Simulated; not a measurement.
# CH2 on Rh(111), ontop start, 2x2 cell: work function, bands and core levels, part 2 of 3

Wanted: core-level shifts and unfolded surface bands for CH2 on Rh(111), ontop start, 2x2 cell.

DFT, PBE, plane-wave PAW, scalar-relativistic; PAW set soft_1.

So far, work function, upper face (eV): step 2 (the clean face) 5.14; step 3 (relaxing the atoms) 4.27.

### 4. Layer-resolved bands, DOS and potential (continued)

Peaks of A(k,E) at the labelled points: for each region the eleven nearest the zero at most, each over 6 % of that point's highest, less those above the energy where the solved bands run out; weight and spread sum the levels within three half widths or 0.3 eV, so near peaks share levels. Peaks of the spectral function, the first 40 of 116 rows:

| point | weight on | E (eV) | A (1/eV) | weight near the peak | rms spread of levels (eV) |
| --- | --- | --- | --- | --- | --- |
| K | total | -4.62 | 7.917 | 3.038 | 0.078 |
| K | total | -4.08 | 6.132 | 2.307 | 0.087 |
| K | total | -3.72 | 5.041 | 2.334 | 0.137 |
| K | total | -2.9 | 6.14 | 2.951 | 0.159 |
| K | total | -2.6 | 3.431 | 1.773 | 0.129 |
| K | total | -2.28 | 7.601 | 2.396 | 0.061 |
| K | total | -1.3 | 4.57 | 3.085 | 0.135 |
| K | total | -1.06 | 5.44 | 3.103 | 0.132 |
| K | total | -0.16 | 2.645 | 1.888 | 0.166 |
| K | total | 0.22 | 6.086 | 2.965 | 0.123 |
| K | total | 1.04 | 0.641 | 0.136 | 0 |
| K | top | -2.24 | 0.806 | 0.29 | 0.099 |
| K | top | -1.68 | 0.395 | 0.138 | 0.126 |
| K | top | -1.16 | 1.005 | 0.441 | 0.111 |
| K | top | -0.54 | 0.502 | 0.226 | 0.126 |
| K | top | -0.4 | 0.527 | 0.348 | 0.173 |
| K | top | -0.2 | 0.616 | 0.343 | 0.173 |
| K | top | 0.08 | 0.567 | 0.346 | 0.169 |
| K | top | 0.44 | 0.308 | 0.155 | 0.115 |
| K | top | 1.04 | 0.296 | 0.082 | 0 |
| K | middle | -4.62 | 4.472 | 1.753 | 0.076 |
| K | middle | -4.06 | 2.802 | 1.004 | 0.089 |
| K | middle | -3.7 | 1.911 | 0.957 | 0.154 |
| K | middle | -3.64 | 1.919 | 0.79 | 0.107 |
| K | middle | -2.9 | 2.122 | 1 | 0.153 |
| K | middle | -2.62 | 0.903 | 0.706 | 0.123 |
| K | middle | -2.24 | 0.463 | 0.131 | 0.103 |
| K | middle | -1.3 | 2.201 | 1.279 | 0.118 |
| K | middle | -1.18 | 2.426 | 1.27 | 0.116 |
| K | middle | 0.22 | 2.344 | 1.109 | 0.13 |
| K | bottom | -4.62 | 2.957 | 1.084 | 0.068 |
| K | bottom | -4.08 | 2.59 | 1.015 | 0.085 |
| K | bottom | -3.72 | 2.776 | 1.261 | 0.134 |
| K | bottom | -2.9 | 2.492 | 0.93 | 0.116 |
| K | bottom | -2.28 | 6.4 | 1.974 | 0.015 |
| K | bottom | -1.32 | 1.724 | 1.357 | 0.138 |
| K | bottom | -1.02 | 3.032 | 1.119 | 0.097 |
| K | bottom | 0.08 | 3.06 | 1.713 | 0.134 |
| K | bottom | 0.22 | 3.24 | 1.57 | 0.102 |
| Γ | total | -5.32 | 2.235 | 1.179 | 0.122 |

The DOS has structure finer than the step of the table below, so its rows give means over 0.5 eV, whole bins alone (the curve runs from -14.7 to 2.12 eV). Peaks (eV: height): total -4.88: 26.6, -2.67: 36.1, -0.68: 28.4, 0.42: 30.1; Rh 4d -4.88: 22.4, -2.67: 33.9, -0.68: 26.6, 0.42: 28.8; Rh 5s -5.17: 4.02, -1.98: 1.87, 1.62: 1.99; C 2p -6.97: 2.95, -6.17: 1.21, -3.67: 0.552, 1.23: 0.545; Rh 5p* -3.77: 0.384, -1.98: 0.563, 1.62: 0.636.

* holds the states left over by the projection beside any projected weight of its own. Table of DOS by E, zero at the Fermi level; means over each step; values in states/eV/cell:

| E (eV) | total | Rh 4d | Rh 5s | C 2p | Rh 5p* | H 1s | C 2s |
| --- | --- | --- | --- | --- | --- | --- | --- |
| -13.5 | 3.7e-5 | 0 | 0 | 0 | 0 | 1.0e-5 | 2.0e-5 |
| -13.0 | 1.55 | 0.117 | 0.108 | 0.0184 | 0.0116 | 0.439 | 0.838 |
| -12.5 | 2.44 | 0.184 | 0.167 | 0.0291 | 0.0186 | 0.693 | 1.32 |
| -12.0 | 2.1e-4 | 0 | 1.4e-5 | 0 | 1.7e-6 | 6.0e-5 | 1.1e-4 |
| -11.5 | 0 | 0 | 0 | 0 | 0 | 0 | 0 |
| -11.0 | 0 | 0 | 0 | 0 | 0 | 0 | 0 |
| -10.5 | 0 | 0 | 0 | 0 | 0 | 0 | 0 |
| -10.0 | 0 | 0 | 0 | 0 | 0 | 0 | 0 |
| -9.5 | 0 | 0 | 0 | 0 | 0 | 0 | 0 |
| -9.0 | 0 | 0 | 0 | 0 | 0 | 0 | 0 |
| -8.5 | 0 | 0 | 0 | 0 | 0 | 0 | 0 |
| -8.0 | 6.5e-5 | 0 | 5.5e-5 | 4.8e-6 | 0 | 2.2e-6 | 0 |
| -7.5 | 0.301 | 0.0183 | 0.212 | 0.0450 | 0.00336 | 0.0211 | 0.00164 |
| -7.0 | 4.47 | 0.718 | 1.01 | 1.74 | 0.0773 | 0.880 | 0.0328 |
| -6.5 | 3.40 | 0.932 | 1.18 | 0.921 | 0.0591 | 0.297 | 0.0127 |
| -6.0 | 5.05 | 2.24 | 1.76 | 0.770 | 0.0817 | 0.182 | 0.0207 |
| -5.5 | 16.0 | 12.2 | 3.50 | 0.122 | 0.152 | 0.0259 | 0.00608 |
| -5.0 | 25.1 | 20.8 | 3.68 | 0.274 | 0.265 | 0.0449 | 0.00858 |
| -4.5 | 22.2 | 19.5 | 2.00 | 0.320 | 0.295 | 0.0531 | 0.00664 |
| -4.0 | 22.2 | 20.4 | 1.04 | 0.389 | 0.352 | 0.0496 | 0.00804 |
| -3.5 | 21.2 | 19.3 | 0.963 | 0.528 | 0.323 | 0.0594 | 0.0149 |
| -3.0 | 27.7 | 25.7 | 1.19 | 0.313 | 0.426 | 0.0540 | 0.0215 |
| -2.5 | 33.8 | 31.5 | 1.39 | 0.247 | 0.536 | 0.100 | 0.0226 |
| -2.0 | 25.3 | 22.7 | 1.69 | 0.260 | 0.549 | 0.0906 | 0.0163 |
| -1.5 | 25.5 | 23.5 | 1.22 | 0.210 | 0.475 | 0.0810 | 0.0126 |
| -1.0 | 25.4 | 23.6 | 1.06 | 0.232 | 0.412 | 0.0487 | 0.0147 |
| -0.5 | 25.8 | 24.1 | 1.11 | 0.177 | 0.381 | 0.0549 | 0.0134 |
| 0.0 | 26.9 | 25.2 | 1.10 | 0.205 | 0.349 | 0.0494 | 0.0192 |
| 0.5 | 26.6 | 25.0 | 1.11 | 0.173 | 0.245 | 0.0629 | 0.0171 |
| 1.0 | 9.39 | 7.27 | 1.37 | 0.371 | 0.312 | 0.0376 | 0.0345 |
| 1.5 | 5.71 | 2.96 | 1.70 | 0.461 | 0.508 | 0.0278 | 0.0583 |

This run's widths, added to any smearing of the DOS itself: Gaussian 0.2 eV, Lorentzian 0.1 eV plus 0.08 an eV of depth. Table of intensity by binding energy, zero at the Fermi level; values in % of the maximum within 13 eV:

| binding energy (eV) | 21.2 eV | 40.8 eV | 1486.7 eV | 5414.7 eV | 8047.8 eV |
| --- | --- | --- | --- | --- | --- |
| -1 | 2.25 | 2.26 | 2.23 | 2.26 | 2.28 |
| 0 | 44.7 | 44.7 | 44.8 | 44.8 | 44.9 |
| 1 | 81.7 | 82.8 | 81.4 | 81.3 | 81.3 |
| 2 | 80.0 | 80.3 | 80.2 | 81.4 | 82.5 |
| 3 | 85.7 | 86.1 | 84.9 | 84.9 | 85.0 |
| 4 | 68.2 | 68.4 | 67.2 | 67.8 | 68.5 |
| 5 | 59.7 | 57.6 | 60.2 | 64.5 | 68.7 |
| 6 | 19.4 | 18.3 | 16.8 | 19.8 | 22.9 |
| 7 | 10.7 | 8.79 | 5.44 | 6.93 | 8.53 |
| 8 | 2.39 | 2.17 | 1.79 | 2.08 | 2.39 |
| 9 | 1.16 | 1.13 | 1.00 | 1.11 | 1.22 |
| 10 | 0.731 | 0.770 | 0.684 | 0.748 | 0.816 |
| 11 | 0.513 | 0.671 | 0.554 | 0.609 | 0.670 |
| 12 | - | 1.09 | 0.715 | 0.819 | 0.944 |
| 13 | - | 1.72 | 0.997 | 1.17 | 1.39 |
| 14 | - | 0.531 | 0.374 | 0.421 | 0.476 |

Maxima picked by a test of local sharpness, so broad peaks and shoulders can be missing; peaks within 0.45 eV of a curve's cut are left out. Valence peaks, by row:

| photon energy (eV) | binding energy (eV) | height (% of the maximum within 13 eV) | main shell | its share (%) |
| --- | --- | --- | --- | --- |
| 21.2 | 2.6 | 100 | Rh 4d | 98.49 |
| 21.2 | 1.5 | 81.8 | Rh 4d | 98.45 |
| 21.2 | 0.7 | 86.96 | Rh 4d | 98.8 |
| 40.8 | 2.6 | 100 | Rh 4d | 99.18 |
| 40.8 | 1.5 | 82.75 | Rh 4d | 99.19 |
| 40.8 | 0.7 | 88.56 | Rh 4d | 99.36 |
| 1487 | 3.7 | 68.87 | Rh 4d | 99.06 |
| 1487 | 2.6 | 100 | Rh 4d | 99.19 |
| 1487 | 1.5 | 81.71 | Rh 4d | 99.1 |
| 1487 | 0.7 | 86.96 | Rh 4d | 99.24 |
| 5415 | 4.8 | 66.81 | Rh 4d | 89.84 |
| 5415 | 3.75 | 69.03 | Rh 4d | 95.57 |
| 5415 | 2.6 | 100 | Rh 4d | 96.22 |
| 5415 | 1.5 | 82.02 | Rh 4d | 95.77 |
| 5415 | 0.7 | 86.8 | Rh 4d | 96.41 |
| 8048 | 4.85 | 70.35 | Rh 4d | 82.17 |
| 8048 | 3.75 | 69.36 | Rh 4d | 92.23 |
| 8048 | 2.6 | 100 | Rh 4d | 93.34 |
| 8048 | 1.5 | 82.32 | Rh 4d | 92.56 |
| 8048 | 0.7 | 86.68 | Rh 4d | 93.67 |

The planar mean, electrostatic potential oscillates, so the rows of the table below give means over windows of 1 Å about each position, cut where the curve ends. Its maxima inside the range that stand out by 2 % of the span (Å: eV): 8.7: -0.512, 10.8: -0.983, 13.0: -0.313. Its minima: 7.5: -23.7, 9.7: -24.0, 12.0: -23.7, 14.0: -23.6.

From the Fermi level. Table of planar mean, electrostatic potential by z; means over each step:

z (Å), planar mean, electrostatic potential (eV) and a bar from the least value:
```
        0        4.8 ##############################
        1        5.1 ##############################
        2        5.2 ##############################
        3        5.2 ##############################
        4        5.1 ##############################
        5        5.0 ##############################
        6        3.6 ############################
        7      -12.8 ########
        8      -13.1 ########
        9       -8.7 #############
       10      -17.7 ###
       11       -6.0 #################
       12      -19.8 
       13       -3.9 ###################
       14      -19.6 
       15       -5.3 #################
       16        1.7 ##########################
       17        3.9 ############################
       18        4.2 #############################
       19        4.3 #############################
       20        4.3 #############################
       21        4.3 #############################
       22        4.3 #############################
       23        4.3 #############################
       24        4.6 #############################
```

Shapes are the site's partial DOS without matrix elements, which overweights lines from ligand s bands. Table of intensity by emission energy less the core level's binding energy, zero at the Fermi level; read off at these points; values in % of the unpolarised maximum:

| emission energy less the core level's binding energy (eV) | C K | C K, E along x | C K, E along y | C K, E along z | Rh L-beta2 |
| --- | --- | --- | --- | --- | --- |
| -14.50 | 0.507 | 0.596 | 0.304 | 0.620 | 2.13 |
| -14.00 | 0.668 | 0.799 | 0.382 | 0.823 | 2.36 |
| -13.50 | 1.01 | 1.24 | 0.539 | 1.26 | 2.62 |
| -13.00 | 1.65 | 2.05 | 0.820 | 2.08 | 2.91 |
| -12.50 | 1.82 | 2.26 | 0.906 | 2.29 | 3.23 |
| -12.00 | 1.38 | 1.68 | 0.739 | 1.71 | 3.58 |
| -11.50 | 1.21 | 1.46 | 0.692 | 1.48 | 3.99 |
| -11.00 | 1.30 | 1.57 | 0.762 | 1.58 | 4.51 |
| -10.50 | 1.56 | 1.89 | 0.908 | 1.88 | 5.16 |
| -10.00 | 1.99 | 2.44 | 1.14 | 2.39 | 5.98 |
| -9.50 | 2.70 | 3.38 | 1.52 | 3.22 | 7.05 |
| -9.00 | 3.98 | 5.08 | 2.18 | 4.67 | 8.45 |
| -8.50 | 6.58 | 8.67 | 3.50 | 7.56 | 10.4 |
| -8.00 | 13.5 | 18.6 | 6.99 | 14.9 | 13.0 |
| -7.50 | 39.2 | 57.2 | 20.2 | 40.2 | 16.7 |
| -7.00 | 92.0 | 134 | 46.3 | 95.9 | 22.1 |
| -6.88 | 98.5 | 139 | 48.0 | 109 | 23.7 |
| -6.78 | 99.9 | 134 | 46.7 | 119 | 25.1 |
| -6.50 | 93.0 | 99.3 | 35.9 | 144 | 29.7 |
| -6.28 | 83.9 | 71.6 | 27.7 | 152 | 34.0 |
| -6.00 | 66.2 | 47.7 | 22.1 | 129 | 40.2 |
| -5.50 | 35.1 | 28.2 | 25.6 | 51.7 | 52.8 |
| -5.00 | 31.7 | 27.4 | 41.5 | 26.4 | 65.2 |
| -4.50 | 35.4 | 29.3 | 56.2 | 20.7 | 75.6 |
| -4.00 | 41.4 | 32.8 | 70.0 | 21.5 | 83.8 |
| -3.58 | 46.5 | 33.9 | 78.6 | 27.0 | 89.8 |
| -3.50 | 46.3 | 33.4 | 78.1 | 27.5 | 90.9 |
| -3.00 | 35.7 | 24.3 | 54.0 | 28.8 | 96.9 |
| -2.50 | 28.4 | 20.3 | 37.5 | 27.5 | 99.9 |
| -2.00 | 27.3 | 21.6 | 40.8 | 19.6 | 98.8 |
| -1.50 | 24.8 | 20.7 | 38.4 | 15.3 | 94.7 |
| -1.00 | 24.0 | 19.3 | 37.8 | 14.8 | 87.6 |
| -0.50 | 20.2 | 17.6 | 28.7 | 13.8 | 75.7 |
| 0.00 | 12.9 | 10.7 | 17.0 | 8.14 | 58.9 |
| 0.50 | 2.04 | 1.69 | 2.49 | 1.53 | 41.8 |
| 1.00 | 1.02 | 0.912 | 1.21 | 0.912 | 29.0 |

Window up to 2.1 eV. Shell moments, by row:

| element | shell | occupied states an atom | centre of occupied part (eV) | rms width of occupied part (eV) | centre up to the window's top (eV) | rms width up to the window's top (eV) |
| --- | --- | --- | --- | --- | --- | --- |
| H | 1s | 0.8004 | -7.97 | 3.91 | -7.508 | 4.291 |
| C | 2s | 1.189 | -11.88 | 2.706 | -10.96 | 4.258 |
| C | 2p | 3.358 | -4.961 | 2.189 | -3.888 | 3.091 |
| Rh | 5s | 0.7445 | -4.129 | 2.139 | -2.994 | 2.916 |
| Rh | 5p* | 0.1436 | -2.803 | 1.853 | -1.601 | 2.471 |
| Rh | 4d | 8.105 | -2.736 | 1.652 | -2.199 | 1.949 |

The spectra weight each projected shell by its atomic cross section (Dirac–Hartree–Slater) and angular factor, for unpolarised light with the analyser at 45° from the beam. Broadening, on top of any smearing of the DOS itself: a Gaussian of 0.2 eV and a Lorentzian of 0.1 eV plus 0.08 times the binding energy (full widths), Fermi edge at 300 K. Each atom is damped by exp[−depth/(λ cos θ)], θ = 30° from the normal, λ from the universal curve. Curves are cut 10 eV under the photon energy, above any shell that the free atom's threshold puts out of reach, or at the lower edge of the window: 11.2 eV at 21.2 eV, 14.7 eV at 40.8 eV, 14.7 eV at 1486.7 eV, 14.7 eV at 5414.7 eV and 14.7 eV at 8047.8 eV. A star in tables and legends marks shells that hold the states left over by the projection (1.1 % of the filled ones), a stand-in for orbitals that the files don't project on. Dipole terms alone, which is rough above 3 keV; no background, satellites or final-state effects.

How the area divides among the shells (%):

| shell | 21.2 eV | 40.8 eV | 1486.7 eV | 5414.7 eV | 8047.8 eV |
| --- | --- | --- | --- | --- | --- |
| C 2p | 3.2 | 1.8 | 0.0 | 0.0 | 0.0 |
| Rh 5s | 0.0 | 0.1 | 1.3 | 6.5 | 11.4 |
| Rh 4d | 96.1 | 97.5 | 98.3 | 93.0 | 88.0 |

Cross sections used, in Mb an electron:

| shell | 21.2 eV | 40.8 eV | 1486.7 eV | 5414.7 eV | 8047.8 eV |
| --- | --- | --- | --- | --- | --- |
| C 2p | 2.7 | 0.84 | 9.8e-6 | 5.9e-8 | 1.2e-8 |
| Rh 5s | 0.015 | 0.024 | 2.5e-4 | 2.2e-5 | 9.4e-6 |
| Rh 4d | 3.0 | 3.3 | 0.0015 | 2.4e-5 | 5.4e-6 |

Regions along c: top from 13.9 to 20.5 Å, middle from 10.3 to 13.9 Å, bottom from 3.5 to 10.3 Å. The top region's edge passes close to a layer, so the weights are only a guide.

The largest force component on a free atom is 0.078 eV/Å, so the geometry isn't quite at rest for these settings. At the Fermi level the DOS is 27.99 states/eV a cell, and on the broadened curves Rh 4d holds 93 % of the total there.

### 5. Z+1 stand-in on atom 4

System of this step: H2PdRh15C. The cell holds 19 atoms: 2 H, 1 C, 1 Pd and 15 Rh. Cell: a = 5.416 Å, b = 5.416 Å, c = 24.204 Å, α = 90.0°, β = 90.0°, γ = 60.0°. It derives from Rh. Regions: ad, 3 atoms (2 H and 1 C); L1, 4 atoms (1 Pd and 3 Rh); L2, 4 atoms (4 Rh); L3, 4 atoms (4 Rh); rest, 4 atoms (4 Rh). Vacuum lies along c.

An atom with a screened core hole acts much like the next element, so total energies with that element on different sites give core-level shifts.

The input, input.yaml:

```yaml
crystal:
  lattice:
    - [5.4164379439, 0.0, 0.0]
    - [2.7082189719, 4.6907728574, 0.0]
    - [0.0, 0.0, 24.203754593]
  atoms:
    - { symbol: H, position: [0.3917964973, -0.4453201167, 0.6555339518] }
    - { symbol: H, position: [1.0380353012, -0.2686762802, 0.6803003443] }
    - { symbol: C, position: [0.1530198245, -0.3263110816, 0.6406268792] }
    - { symbol: Pd, position: [0.0146638365, -0.0072822565, 0.5844927076] }
    - { symbol: Rh, position: [0.5094544561, -0.004719585, 0.5808055303] }
    - { symbol: Rh, position: [0.0147958173, 0.4926249174, 0.584542734] }
    - { symbol: Rh, position: [0.5223603274, 0.4888837026, 0.582612648] }
    - { symbol: Rh, position: [0.8286761837, 0.3355605217, 0.4912013902] }
    - { symbol: Rh, position: [0.3345039615, 0.331126864, 0.4908632269] }
    - { symbol: Rh, position: [0.8359816271, 0.8318905164, 0.4911536044] }
    - { symbol: Rh, position: [0.3345188538, 0.8341205, 0.4908540457] }
    - { symbol: Rh, position: [0.166666667, 0.166666667, 0.401229135] }
    - { symbol: Rh, position: [0.666666667, 0.166666667, 0.401229135] }
    - { symbol: Rh, position: [0.166666667, 0.666666667, 0.401229135] }
    - { symbol: Rh, position: [0.666666667, 0.666666667, 0.401229135] }
    - { symbol: Rh, position: [0.0, 0.0, 0.30986928] }
    - { symbol: Rh, position: [0.5, 0.0, 0.30986928] }
    - { symbol: Rh, position: [0.0, 0.5, 0.30986928] }
    - { symbol: Rh, position: [0.5, 0.5, 0.30986928] }
kpoints:
  mp_grid: { grid: [12, 12, 1] }
scf:
  occupations: { method: fermi_dirac, width: 0.05 }
  n_extra_bands: 17
hamiltonian:
  xc: pbe
  pseudopotentials: { kind: paw, paw: { folder: soft_1 } }
output:
  forces: true
  write_potential: true
  volumetric_format: []
efield:
  axis: 3
  dipole_correction: true
```

Launch:

```sh
> dft run input.yaml --threads 8 --pin off --max-ram 40960MiB --backend cuda --events-out ev --progress --plain --runs-dir out
```

It took 6.4 s on 1 × NVIDIA GB200 with 8 threads of Arm Neoverse V2, shared host; peak memory 1.6 GiB; 31 s of CPU time.

This step gave:

* free energy: -103293.2744 eV
* energy at zero smearing: -103293.1608 eV
* smearing term TS: 0.2273 eV
* Fermi energy: 5.243 eV

### 6. Z+1 stand-in on atom 6

System of this step: H2PdRh15C. The cell holds 19 atoms: 2 H, 1 C, 15 Rh and 1 Pd. Cell: a = 5.416 Å, b = 5.416 Å, c = 24.204 Å, α = 90.0°, β = 90.0°, γ = 60.0°. It derives from Rh. Regions: ad, 3 atoms (2 H and 1 C); L1, 4 atoms (3 Rh and 1 Pd); L2, 4 atoms (4 Rh); L3, 4 atoms (4 Rh); rest, 4 atoms (4 Rh). Vacuum lies along c.

The same swap on atom 6.

input.yaml: that of step 5 with these lines changed.

```diff
@@ -9,5 +9,5 @@
     - { symbol: C, position: [0.1530198245, -0.3263110816, 0.6406268792] }
-    - { symbol: Pd, position: [0.0146638365, -0.0072822565, 0.5844927076] }
+    - { symbol: Rh, position: [0.0146638365, -0.0072822565, 0.5844927076] }
     - { symbol: Rh, position: [0.5094544561, -0.004719585, 0.5808055303] }
-    - { symbol: Rh, position: [0.0147958173, 0.4926249174, 0.584542734] }
+    - { symbol: Pd, position: [0.0147958173, 0.4926249174, 0.584542734] }
     - { symbol: Rh, position: [0.5223603274, 0.4888837026, 0.582612648] }
```

Wall time 6.4 s (1 × NVIDIA GB200 with 8 threads); peak memory 1.6 GiB; 31 s of CPU time.

This step gave:

- free energy: -103293.2748 eV
- energy at zero smearing: -103293.1612 eV

### 7. Z+1 stand-in on atom 12

System of this step: H2PdRh15C. The cell holds 19 atoms: 2 H, 1 C, 15 Rh and 1 Pd. Cell: a = 5.416 Å, b = 5.416 Å, c = 24.204 Å, α = 90.0°, β = 90.0°, γ = 60.0°. It derives from Rh. Regions: ad, 3 atoms (2 H and 1 C); L1, 4 atoms (4 Rh); L2, 4 atoms (4 Rh); L3, 4 atoms (1 Pd and 3 Rh); rest, 4 atoms (4 Rh). Vacuum lies along c.

The same swap on atom 12.

input.yaml: that of step 6 with these lines changed.

```diff
@@ -11,3 +11,3 @@
     - { symbol: Rh, position: [0.5094544561, -0.004719585, 0.5808055303] }
-    - { symbol: Pd, position: [0.0147958173, 0.4926249174, 0.584542734] }
+    - { symbol: Rh, position: [0.0147958173, 0.4926249174, 0.584542734] }
     - { symbol: Rh, position: [0.5223603274, 0.4888837026, 0.582612648] }
@@ -17,3 +17,3 @@
     - { symbol: Rh, position: [0.3345188538, 0.8341205, 0.4908540457] }
-    - { symbol: Rh, position: [0.166666667, 0.166666667, 0.401229135] }
+    - { symbol: Pd, position: [0.166666667, 0.166666667, 0.401229135] }
     - { symbol: Rh, position: [0.666666667, 0.166666667, 0.401229135] }
```

Run time: 6 s. Hardware: 1 × NVIDIA GB200 with 8 threads; peak memory 1.6 GiB; 28 s of CPU time.

Numbers from this step:

```
free energy             : -103293.0723 eV
energy at zero smearing : -103292.9453 eV
smearing term TS        : 0.2539 eV
Fermi energy            : 5.202 eV
```

### 8. Shifts from the Z+1 runs

An atom with a screened core hole acts like the next element, so the difference of two such total energies is the shift between the two sites; positive is more bound. Shifts count from the last listed atom of each element.

| atom | region | replaced by | shell meant | free energy (eV) | shift (eV) |
| --- | --- | --- | --- | --- | --- |
| Rh4 | layer 1 | Pd | 3d | -103293.274 | -0.20 |
| Rh6 | layer 1 | Pd | 3d | -103293.275 | -0.20 |
| Rh12 | layer 3 | Pd | 3d | -103293.072 | +0.00 |

The stand-in's nearest image is 5.4 Å away. The method gives no absolute levels and the same shift for every shell of an atom. Sites with equal energies can be equivalent by symmetry.

(Part 2 of 3 ends here.)

[Logs are printed without paths, hosts, clocks, repeated set-up lines and the standing remarks that a program may print on its own settings, such as how far it seeks lower states.]

[Hosts, paths, dates, database ids (printed as entryN), source tags and the programs' standing remarks are cut or masked in the printed files.]

[Maps of the electrostatic potential energy from the program leave out the sawtooth potential of an applied field or a dipole correction, so their vacuum need not be flat; work functions include it.]
